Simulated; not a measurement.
**Br on Ni(100): change of the work function**

How does Br on the hollow site change the work function of Ni(100) as the layer fills?

Main program and level: unnamed code; plane-wave DFT, PBE, built-in PAW.

This is a report of a sequence of runs, with most program output left out.

### 1. The structure

The cell holds 4 atoms: 4 Ni. Cell: a = 2.489 Å, b = 2.489 Å, c = 23.280 Å, α = 90.0°, β = 90.0°, γ = 90.0°. Vacuum lies along c.

### 2. The clean slab

The bare slab comes first, as the zero from which every change is counted. The two lowest layers are held at bulk places and the upper ones relax. The dipole correction removes the false field that a one-sided slab makes across the periodic vacuum, so each face gets a flat vacuum level of its own.

Contents of input.yaml:

```yaml
crystal:
  lattice:
    - [2.4890158698, 0.0, 0.0]
    - [0.0, 2.4890158698, 0.0]
    - [0.0, 0.0, 23.28]
  atoms:
    - { symbol: Ni, position: [0.5, 0.5, 0.3865979381], spin: 0.7 }
    - { symbol: Ni, position: [0.0, 0.0, 0.4621993127], spin: 0.7 }
    - { symbol: Ni, position: [0.5, 0.5, 0.5378006873], spin: 0.7 }
    - { symbol: Ni, position: [0.0, 0.0, 0.6134020619], spin: 0.7 }
magnetization:
  spin_polarized: true
kpoints:
  mp_grid: { grid: [12, 12, 1] }
hamiltonian:
  xc: pbe
scf:
  occupations: { method: fermi_dirac, width: 0.1 }
  convergence: { dr2_threshold: 1.0e-08 }
efield:
  axis: 3
  dipole_correction: true
  ramp_position: 0.97
  ramp_width: 0.06
relax:
  f_tol: 0.02
  max_steps: 60
  constraints: [{ sites: [0, 1] }]
output:
  write_potential: true
  write_density: true
  volumetric_format: npy
```

The run is started by

```sh
> dft run input.yaml --threads 4 --pin off --max-ram 16384MiB --backend cpu --events-out ev --progress --plain --runs-dir out
```

Elapsed: 51 s, on 4 threads of Arm Neoverse V1, shared host; peak memory 0.6 GiB; 3.3 min of CPU time.

The steps of the relaxation:

```csv
step,energy less that of the first step (eV),largest force component (eV/Å)
1,0.0000,0.3940
2,-0.0065,0.2673
3,-0.0113,0.0164
```

The run keeps the 8 symmetry operations that it works with, so distortions that break them were not tested.

The atoms that moved most (Å):

```csv
atom,dx,dy,dz,length
Ni4,0.000,0.000,-0.044,0.044
Ni3,0.000,0.000,0.022,0.022
```

Final coordinates:

```xyz
4
Lattice="2.4890 0.0000 0.0000 0.0000 2.4890 0.0000 0.0000 0.0000 23.2800" Properties=species:S:1:pos:R:3
Ni    1.2445    1.2445    9.0000
Ni    0.0000    0.0000   10.7600
Ni    1.2445    1.2445   12.5421
Ni    0.0000    0.0000   14.2356
```

Numbers from this step:

- energy at zero smearing: -23357.1315 eV
- total moment: 2.748 μB
- site moments: 0.7629, 0.6930, 0.6964, 0.7580 μB
- work function, upper face: 4.883 eV
- dipole along the normal: 5.64e-6 e·Å

Running mean over 1.76 Å of the planar mean; the ramp of the sawtooth is left out. Electron's electrostatic potential energy less the Fermi level against z:

```csv
z (Å),electron's electrostatic potential energy less the Fermi level (eV)
3.0,4.88
3.5,4.88
4.0,4.88
4.5,4.88
5.0,4.88
5.5,4.87
6.0,4.84
6.5,4.74
7.0,4.38
7.5,2.92
8.0,-1.70
8.5,-7.37
9.0,-9.86
9.5,-10.2
10.0,-10.3
10.5,-10.3
11.0,-10.3
11.5,-10.1
12.0,-10.2
12.5,-10.4
13.0,-10.9
13.5,-11.0
14.0,-10.5
14.5,-9.08
15.0,-4.60
15.5,1.15
16.0,3.97
16.5,4.63
17.0,4.81
17.5,4.86
18.0,4.88
18.5,4.88
19.0,4.88
19.5,4.88
20.0,4.88
```

Site moment by atom:

```csv
atom,site moment (μB)
Ni1,0.763
Ni2,0.693
Ni3,0.696
Ni4,0.758
```

The relaxation took 3 steps and lowered the energy by 0.011 eV; the largest force on the free atoms ends at 0.016 eV/Å.

The work function of the upper face is 4.88 eV.

### 3. Adsorbate added, k-mesh 4×4×1, coverage 0.111 ML

System of this step: Br/Ni(100). The cell holds 37 atoms: 36 Ni and 1 Br. Its edges and angles: a = 7.467 Å, b = 7.467 Å, c = 25.030 Å, α = 90.0°, β = 90.0°, γ = 90.0°. Vacuum lies along c.

The clean slab as it ended is repeated in the plane and the adsorbate is set on one face; the cell's size fixes the coverage, and the k-mesh shrinks with it to keep the sampling density about even. Adsorbate and upper layers relax, since the dipole depends on the height.

Contents of input.yaml:

```yaml
crystal:
  lattice:
    - [7.4670476094, 0.0, 0.0]
    - [0.0, 7.4670476094, 0.0]
    - [0.0, 0.0, 25.0296601346]
  atoms:
    - { symbol: Ni, position: [0.1666666667, 0.1666666667, 0.3595734002], spin: 0.76 }
    - { symbol: Ni, position: [0.0, 0.0, 0.4298899762], spin: 0.69 }
    - { symbol: Ni, position: [0.1666666667, 0.1666666667, 0.5010914611], spin: 0.7 }
    - { symbol: Ni, position: [0.0, 0.0, 0.5687500961], spin: 0.76 }
    - { symbol: Ni, position: [0.1666666667, 0.5, 0.3595734002], spin: 0.76 }
    - { symbol: Ni, position: [0.0, 0.3333333333, 0.4298899762], spin: 0.69 }
    - { symbol: Ni, position: [0.1666666667, 0.5, 0.5010914611], spin: 0.7 }
    - { symbol: Ni, position: [0.0, 0.3333333333, 0.5687500961], spin: 0.76 }
[... 25 atom lines left out ...]
    - { symbol: Ni, position: [0.6666666667, 0.6666666667, 0.4298899762], spin: 0.69 }
    - { symbol: Ni, position: [0.8333333333, 0.8333333333, 0.5010914611], spin: 0.7 }
    - { symbol: Ni, position: [0.6666666667, 0.6666666667, 0.5687500961], spin: 0.76 }
    - { symbol: Br, position: [0.1666666667, 0.1666666667, 0.6404265998] }
magnetization:
  spin_polarized: true
kpoints:
  mp_grid: { grid: [4, 4, 1] }
hamiltonian:
  xc: pbe
scf:
  occupations: { method: fermi_dirac, width: 0.1 }
  convergence: { dr2_threshold: 1.0e-08 }
efield:
  axis: 3
  dipole_correction: true
  ramp_position: 0.97
  ramp_width: 0.06
relax:
  f_tol: 0.02
  max_steps: 60
  constraints:
    - { sites: [0, 1, 4, 5, 8, 9, 12, 13, 16, 17, 20, 21, 24, 25, 28, 29, 32, 33] }
output:
  write_potential: true
  write_density: true
  volumetric_format: npy
```

Elapsed: 47 min, on 4 threads; peak memory 11 GiB.

Relaxation path:

```csv
step,energy less that of the first step (eV),largest force component (eV/Å)
1,0.0000,0.5021
2,-0.0325,0.3373
3,-0.0663,0.0335
4,-0.0666,0.0247
5,-0.0666,0.0006
```

The run keeps the 8 symmetry operations that it works with, so distortions that break them were not tested.

The atoms that moved most (Å):

```csv
atom,dx,dy,dz,length
Ni4,-0.031,-0.031,0.045,0.063
Ni8,-0.031,0.031,0.045,0.063
Ni16,0.031,-0.031,0.045,0.063
Ni20,0.031,0.031,0.045,0.063
Br37,0.000,0.000,-0.040,0.040
Ni3,0.000,0.000,-0.014,0.014
Ni32,0.000,-0.004,-0.012,0.013
Ni24,-0.004,0.000,-0.012,0.013
```

The relaxed structure:

```cif
data_structure
_symmetry_space_group_name_H-M 'P 1'
_symmetry_Int_Tables_number 1
_cell_length_a 7.4670
_cell_length_b 7.4670
_cell_length_c 25.0297
_cell_angle_alpha 90.000
_cell_angle_beta 90.000
_cell_angle_gamma 90.000
_cell_volume 1395.57
loop_
_atom_site_label
_atom_site_type_symbol
_atom_site_fract_x
_atom_site_fract_y
_atom_site_fract_z
_atom_site_occupancy
Ni1 Ni 0.16667 0.16667 0.35957 1
Ni2 Ni 0.00000 0.00000 0.42989 1
Ni3 Ni 0.16667 0.16667 0.50055 1
Ni4 Ni 0.99586 0.99586 0.57054 1
Ni5 Ni 0.16667 0.50000 0.35957 1
Ni6 Ni 0.00000 0.33333 0.42989 1
Ni7 Ni 0.16667 0.49908 0.50074 1
Ni8 Ni 0.99586 0.33748 0.57054 1
Ni9 Ni 0.16667 0.83333 0.35957 1
Ni10 Ni 0.00000 0.66667 0.42989 1
Ni11 Ni 0.16667 0.83425 0.50074 1
Ni12 Ni 0.00060 0.66667 0.56828 1
Ni13 Ni 0.50000 0.16667 0.35957 1
Ni14 Ni 0.33333 0.00000 0.42989 1
Ni15 Ni 0.49908 0.16667 0.50074 1
Ni16 Ni 0.33748 0.99586 0.57054 1
Ni17 Ni 0.50000 0.50000 0.35957 1
Ni18 Ni 0.33333 0.33333 0.42989 1
Ni19 Ni 0.49895 0.49895 0.50122 1
Ni20 Ni 0.33748 0.33748 0.57054 1
Ni21 Ni 0.50000 0.83333 0.35957 1
Ni22 Ni 0.33333 0.66667 0.42989 1
Ni23 Ni 0.49895 0.83438 0.50122 1
Ni24 Ni 0.33274 0.66667 0.56828 1
Ni25 Ni 0.83333 0.16667 0.35957 1
Ni26 Ni 0.66667 0.00000 0.42989 1
Ni27 Ni 0.83425 0.16667 0.50074 1
Ni28 Ni 0.66667 0.00060 0.56828 1
Ni29 Ni 0.83333 0.50000 0.35957 1
Ni30 Ni 0.66667 0.33333 0.42989 1
Ni31 Ni 0.83438 0.49895 0.50122 1
Ni32 Ni 0.66667 0.33274 0.56828 1
Ni33 Ni 0.83333 0.83333 0.35957 1
Ni34 Ni 0.66667 0.66667 0.42989 1
Ni35 Ni 0.83438 0.83438 0.50122 1
Ni36 Ni 0.66667 0.66667 0.56860 1
Br37 Br 0.16667 0.16667 0.63885 1
```

Numbers from this step:

| Item | Value |
| --- | --- |
| energy at zero smearing | -212999.4605 eV |
| total moment | 24.44 μB |
| work function, upper face | 4.661 eV |
| work function, lower face | 4.892 eV |
| dipole along the normal | 0.07104 e·Å |
| step between the vacuum levels | -0.2306 eV |

Running mean over 1.76 Å of the planar mean; the ramp of the sawtooth is left out. The electron's electrostatic potential energy less the Fermi level by z:

```csv
z (Å),electron's electrostatic potential energy less the Fermi level (eV)
3.5,4.89
4.0,4.89
4.5,4.89
5.0,4.89
5.5,4.88
6.0,4.85
6.5,4.75
7.0,4.39
7.5,2.96
8.0,-1.71
8.5,-7.39
9.0,-9.86
9.5,-10.2
10.0,-10.3
10.5,-10.3
11.0,-10.3
11.5,-10.2
12.0,-10.2
12.5,-10.4
13.0,-10.7
13.5,-10.8
14.0,-10.4
14.5,-9.42
15.0,-5.73
15.5,-0.789
16.0,1.77
16.5,2.75
17.0,3.71
17.5,4.41
18.0,4.61
18.5,4.65
19.0,4.66
19.5,4.66
20.0,4.66
20.5,4.66
21.0,4.66
21.5,4.66
```

Site moment by element, in μB:

```csv
element,atoms,mean,spread (r.m.s.),least,largest
Ni,36,0.717,0.040,0.638,0.768
Br,1,0.055,0.000,0.055,0.055
```

The atoms farthest from the mean of their element:

```csv
atom,"x, y, z (Å)",site moment (μB)
Ni34,"4.98, 4.98, 10.76",0.638
Ni20,"2.52, 2.52, 14.28",0.661
Ni8,"-0.03, 2.52, 14.28",0.661
Ni4,"-0.03, -0.03, 14.28",0.661
Ni16,"2.52, -0.03, 14.28",0.661
Ni29,"6.22, 3.73, 9.00",0.768
Ni33,"6.22, 6.22, 9.00",0.768
Ni17,"3.73, 3.73, 9.00",0.768
```

The relaxation took 5 steps and lowered the energy by 0.067 eV; the largest force on the free atoms ends at 5.7e-4 eV/Å.

The covered face has 4.66 eV, -0.22 eV against the clean one; the bare back face has moved by +0.01 eV, a measure of how thin the slab is.

### 4. Adsorbate added, k-mesh 6×6×1, coverage 0.25 ML

System of this step: Br/Ni(100). The cell holds 17 atoms: 16 Ni and 1 Br. Its edges and angles: a = 4.978 Å, b = 4.978 Å, c = 25.030 Å, α = 90.0°, β = 90.0°, γ = 90.0°. Vacuum lies along c.

Another coverage, to see how the dipoles act on each other as their distance changes.

Contents of input.yaml:

```yaml
crystal:
  lattice:
    - [4.9780317396, 0.0, 0.0]
    - [0.0, 4.9780317396, 0.0]
    - [0.0, 0.0, 25.0296601346]
  atoms:
    - { symbol: Ni, position: [0.25, 0.25, 0.3595734002], spin: 0.76 }
    - { symbol: Ni, position: [0.0, 0.0, 0.4298899762], spin: 0.69 }
    - { symbol: Ni, position: [0.25, 0.25, 0.5010914611], spin: 0.7 }
    - { symbol: Ni, position: [0.0, 0.0, 0.5687500961], spin: 0.76 }
    - { symbol: Ni, position: [0.25, 0.75, 0.3595734002], spin: 0.76 }
    - { symbol: Ni, position: [0.0, 0.5, 0.4298899762], spin: 0.69 }
    - { symbol: Ni, position: [0.25, 0.75, 0.5010914611], spin: 0.7 }
    - { symbol: Ni, position: [0.0, 0.5, 0.5687500961], spin: 0.76 }
    - { symbol: Ni, position: [0.75, 0.25, 0.3595734002], spin: 0.76 }
    - { symbol: Ni, position: [0.5, 0.0, 0.4298899762], spin: 0.69 }
    - { symbol: Ni, position: [0.75, 0.25, 0.5010914611], spin: 0.7 }
    - { symbol: Ni, position: [0.5, 0.0, 0.5687500961], spin: 0.76 }
    - { symbol: Ni, position: [0.75, 0.75, 0.3595734002], spin: 0.76 }
    - { symbol: Ni, position: [0.5, 0.5, 0.4298899762], spin: 0.69 }
    - { symbol: Ni, position: [0.75, 0.75, 0.5010914611], spin: 0.7 }
    - { symbol: Ni, position: [0.5, 0.5, 0.5687500961], spin: 0.76 }
    - { symbol: Br, position: [0.25, 0.25, 0.6404265998] }
magnetization:
  spin_polarized: true
kpoints:
  mp_grid: { grid: [6, 6, 1] }
hamiltonian:
  xc: pbe
scf:
  occupations: { method: fermi_dirac, width: 0.1 }
  convergence: { dr2_threshold: 1.0e-08 }
efield:
  axis: 3
  dipole_correction: true
  ramp_position: 0.97
  ramp_width: 0.06
relax:
  f_tol: 0.02
  max_steps: 60
  constraints: [{ sites: [0, 1, 4, 5, 8, 9, 12, 13] }]
output:
  dos: { projected: true, e_range: [-8, 4] }
  write_potential: true
  write_density: true
  volumetric_format: npy
  elf: true
```

Elapsed: 6.7 min, on 4 threads; peak memory 3.7 GiB; 26 min of CPU time.

The steps of the relaxation:

```csv
step,energy less that of the first step (eV),largest force component (eV/Å)
1,0.0000,0.5242
2,-0.0200,0.3562
3,-0.0381,0.0165
```

Forces are held to the 8 operations that the run works with; a distortion that breaks them can't arise in this run.

The atoms that moved most (Å):

```csv
atom,dx,dy,dz,length
Br17,0.000,0.000,-0.039,0.039
Ni3,0.000,0.000,-0.035,0.035
Ni15,0.000,0.000,0.031,0.031
Ni4,-0.013,-0.013,0.022,0.028
Ni12,0.013,-0.013,0.022,0.028
Ni8,-0.013,0.013,0.022,0.028
Ni16,0.013,0.013,0.022,0.028
Ni11,0.000,0.000,-0.014,0.014
```

Final coordinates:

```
Ni Br
1.0
     4.97803    0.00000    0.00000
     0.00000    4.97803    0.00000
     0.00000    0.00000   25.02966
Ni Br
16 1
Direct
  0.25000 0.25000 0.35957
  0.00000 0.00000 0.42989
  0.25000 0.25000 0.49970
  0.99746 0.99746 0.56963
  0.25000 0.75000 0.35957
  0.00000 0.50000 0.42989
  0.25000 0.75000 0.50052
  0.99746 0.50254 0.56963
  0.75000 0.25000 0.35957
  0.50000 0.00000 0.42989
  0.75000 0.25000 0.50052
  0.50254 0.99746 0.56963
  0.75000 0.75000 0.35957
  0.50000 0.50000 0.42989
  0.75000 0.75000 0.50232
  0.50254 0.50254 0.56963
  0.25000 0.25000 0.63889
```

Numbers from this step:

```yaml
energy_at_zero_smearing: -96213.7996 eV
total_moment: 10.71 μB
work_function_upper_face: 4.456 eV
work_function_lower_face: 4.897 eV
dipole_along_the_normal: 0.06044 e·Å
step_between_the_vacuum_levels: -0.4413 eV
```

The density of states has structure finer than the step of the table below, so its rows give means over 0.25 eV, whole bins alone (the curve runs from -8 to 1.98 eV). Peaks (eV: height): total -2.230: 76.5, -2.170: 56.9, -1.650: 60.0, -1.530: 60.9, -1.080: 59.8, -0.930: 63.7, -0.630: 83.6; up -2.230: 62.8, -2.170: 39.2, -1.650: 40.6, -1.380: 30.7, -1.140: 34.7, -0.750: 38.0, -0.630: 61.9; down -1.530: 39.5, -1.470: 31.8, -0.930: 36.7, -0.720: 31.4, -0.180: 34.7, -0.060: 34.3, 0.270: 37.2.

Density of states against energy, zero at the Fermi level; means over each step; values in states/eV a cell:

```csv
energy (eV),total,up,down
-7.75,1.12,0.565,0.554
-7.50,1.10,0.551,0.547
-7.25,1.18,0.592,0.587
-7.00,1.42,0.715,0.705
-6.75,2.95,1.50,1.45
-6.50,3.40,1.73,1.67
-6.25,2.05,1.03,1.02
-6.00,3.68,1.96,1.72
-5.75,4.86,2.59,2.27
-5.50,6.11,3.29,2.82
-5.25,7.37,4.88,2.49
-5.00,8.70,4.16,4.54
-4.75,7.25,3.71,3.54
-4.50,9.22,6.29,2.93
-4.25,11.6,7.36,4.20
-4.00,16.1,9.74,6.39
-3.75,23.9,17.6,6.25
-3.50,22.8,15.1,7.70
-3.25,29.3,12.2,17.1
-3.00,29.7,15.6,14.1
-2.75,25.3,15.2,10.2
-2.50,32.7,17.5,15.2
-2.25,45.7,31.5,14.2
-2.00,32.9,17.7,15.3
-1.75,41.2,22.8,18.4
-1.50,48.3,21.9,26.4
-1.25,43.9,26.7,17.2
-1.00,52.1,27.7,24.4
-0.75,57.8,34.5,23.4
-0.50,42.8,20.2,22.6
-0.25,28.0,3.22,24.8
0.00,28.9,3.87,25.0
0.25,27.3,2.48,24.8
0.50,8.00,2.34,5.66
0.75,6.59,2.86,3.74
1.00,5.61,2.87,2.75
1.25,6.56,2.96,3.60
1.50,5.40,2.43,2.97
1.75,5.57,2.52,3.06
```

Projected DOS per atom over height of the atomic layer and energy from the Fermi level. Layers: Ni4 Ni4 Ni4 Ni4 Br from below.

Ten even steps from '_' (0.02 states/eV) to '@' (4.09 states/eV), each cell a mean:
```
__________
__________
__________
::::::::__
++----==__
##++++##__
@@****%%__
##****##__
**====++__
++****++__
--====--__
::==++--..
::====::..
..::::....
__....__::
________%%
________==
________::
________..
__________
__________
__________
```
Columns: height of the atomic layer (Å) from 9 to 16.0; rows upwards: energy from the Fermi level (eV) from -7.96 to 1.95.

Projected DOS per atom, spin up over height of the atomic layer and energy from the Fermi level. Layers: Ni4 Ni4 Ni4 Ni4 Br from below.

Ten even steps from '0' (0.01 states/eV) to '9' (2.32 states/eV), each cell a mean:
```
00000
00000
00000
00000
00000
44551
96680
75570
73360
66760
44430
23330
25521
12210
01101
00006
00004
00002
00001
00000
00000
00000
```
Columns: height of the atomic layer (Å) from 9 to 16.0; rows upwards: energy from the Fermi level (eV) from -7.96 to 1.95.

Projected DOS per atom, spin down over height of the atomic layer and energy from the Fermi level. Layers: Ni4 Ni4 Ni4 Ni4 Br from below.

Values in states/eV, 22 rows by 5 columns, each cell a mean:
```
0.14 0.17 0.13 0.13 0.06
0.15 0.14 0.15 0.16 0.09
0.19 0.18 0.17 0.19 0.11
0.88 0.86 0.83 0.78 0.19
1.99 1.39 1.45 1.59 0.18
1.75 1.20 1.07 1.62 0.09
1.77 1.19 1.06 1.68 0.09
1.49 1.18 1.33 1.44 0.08
0.85 1.02 1.06 0.97 0.07
0.89 1.02 0.87 0.87 0.10
0.48 0.69 0.76 0.62 0.15
0.54 1.13 1.26 0.61 0.36
0.26 0.50 0.46 0.28 0.26
0.21 0.44 0.42 0.17 0.28
0.12 0.18 0.21 0.08 0.66
0.09 0.11 0.16 0.20 1.79
0.07 0.11 0.10 0.14 0.90
0.04 0.09 0.09 0.09 0.43
0.05 0.09 0.06 0.08 0.28
0.04 0.07 0.07 0.06 0.12
0.01 0.05 0.06 0.02 0.03
0.01 0.05 0.06 0.02 0.02
```
Columns: height of the atomic layer (Å) from 9 to 16.0; rows upwards: energy from the Fermi level (eV) from -7.96 to 1.95.

Site moment by atom:

```csv
atom,site moment (μB)
Ni1,0.773
Ni2,0.691
Ni3,0.713
Ni4,0.669
Ni5,0.752
Ni6,0.691
Ni7,0.739
Ni8,0.669
Ni9,0.752
Ni10,0.691
Ni11,0.739
Ni12,0.669
Ni13,0.770
Ni14,0.691
Ni15,0.598
Ni16,0.669
Br17,0.055
```

Spin density in the ca plane at fractional y = 0.250, with atoms of Ni and Br within 0.2 Å of it.

Ten even steps from '0' (0.0 e/Å³) to '9' (2.1 e/Å³), each cell a mean:
```
00000000000000000000000000000000000000000000
00000110000000010000000000000000000000000000
00001750000000383000000000000000000000000000
00001750000000373000000000000000000000000000
00000110000000010000000000000000000000000000
00000000000000000000000000000000000000000000
00000000000000000000000000000000000000000000
00000000000000000000000000000000000000000000
00000320000000231000000000000000000000000000
00001970000000493000000000000000000000000000
00000320000000131000000000000000000000000000
00000000000000000000000000000000000000000000
00000000000000000000000000000000000000000000
```
Columns run along c (16.0 Å, from fractional 0.28 to 0.92 of the cell), rows up along a (5.0 Å). Atoms in or near the plane, at fractional coordinates: Ni at (0.36, 0.25), Ni at (0.50, 0.25), Ni at (0.36, 0.75), Ni at (0.50, 0.75), Br at (0.64, 0.25).

ELF in the ca plane at fractional y = 0.250, with atoms of Ni and Br within 0.2 Å of it. It is the smooth field of the valence electrons, not physical close to the nuclei.

Ten even steps from '0' (0.00) to '9' (0.89), each cell a mean:
```
01222222322232222232222234432100000000000000
01112332222222232223221110000000000000000000
01123653222222464223321100000000000000000000
01123653222222464223321100000000000000000000
01112332222222232223221111000000000000000000
01222222322232222232222234432100000000000000
01222223322233222332223688875210000000000000
01112222222232222232226899997420000000000000
01113442222222343222237733898520000000000000
01124663222222575222147500698631000000000000
01113442222222343222237733898520000000000000
01112222222232222232226899997420000000000000
01222223322233222332223688875210000000000000
```
Columns run along c (16.0 Å, from fractional 0.28 to 0.92 of the cell), rows up along a (5.0 Å). Atoms in or near the plane, at fractional coordinates: Ni at (0.36, 0.25), Ni at (0.50, 0.25), Ni at (0.36, 0.75), Ni at (0.50, 0.75), Br at (0.64, 0.25).

Valence density in the ca plane at fractional y = 0.250, with atoms of Ni and Br within 0.2 Å of it. It is the smooth field of the valence electrons, not physical close to the nuclei.

Ten steps, logarithmic in the rise over the least value, from '0' (0 e/Å³) to '9' (43 e/Å³), each cell a mean:
```
00001111111111111111100000000000000000000000
00013552100011454210000000000000000000000000
00026985100013797310000000000000000000000000
00026984100013797310000000000000000000000000
00013552100011454210000000000000000000000000
00001111111111111111100000000000000000000000
00000111111111111111111111000000000000000000
00002331111111232110011222210000000000000000
00015774100012686210011222210000000000000000
00026995100013898310012211220000000000000000
00015774100012676210011222210000000000000000
00001321111111232110011222210000000000000000
00000111111111111111110111000000000000000000
```
Columns run along c (16.0 Å, from fractional 0.28 to 0.92 of the cell), rows up along a (5.0 Å). Atoms in or near the plane, at fractional coordinates: Ni at (0.36, 0.25), Ni at (0.50, 0.25), Ni at (0.36, 0.75), Ni at (0.50, 0.75), Br at (0.64, 0.25).

The relaxation took 3 steps and lowered the energy by 0.038 eV; the largest force on the free atoms ends at 0.016 eV/Å.

By hand: a sheet of dipoles makes a step −p/(ε₀A) in the electron's potential. With e/ε₀ = 180.95 V·Å, p = 0.06044 e·Å and A = 24.78 Å², that is −180.95 × (0.06044) / 24.78 = -0.441 eV, and the two vacuum levels of the run differ by -0.441 eV.

The covered face has 4.46 eV, -0.43 eV against the clean one; the bare back face has moved by +0.01 eV, a measure of how thin the slab is.

[end of part 1 of 2]

[Logs are printed without paths, hosts, clocks, repeated set-up lines and the standing remarks that a program may print on its own settings, such as how far it seeks lower states.]

[Hosts, paths, dates, database ids (printed as entryN), source tags and the programs' standing remarks are cut or masked in the printed files.]

[Maps of the electrostatic potential energy from the program leave out the sawtooth potential of an applied field or a dipole correction, so their vacuum need not be flat; planar profiles and work functions include it.]

[The density of states shown here was stored with 400 of the rows of the run's finer table, so its peaks can read low, often by over a quarter, or be missed, and its means over a window can be off by a tenth or more.]
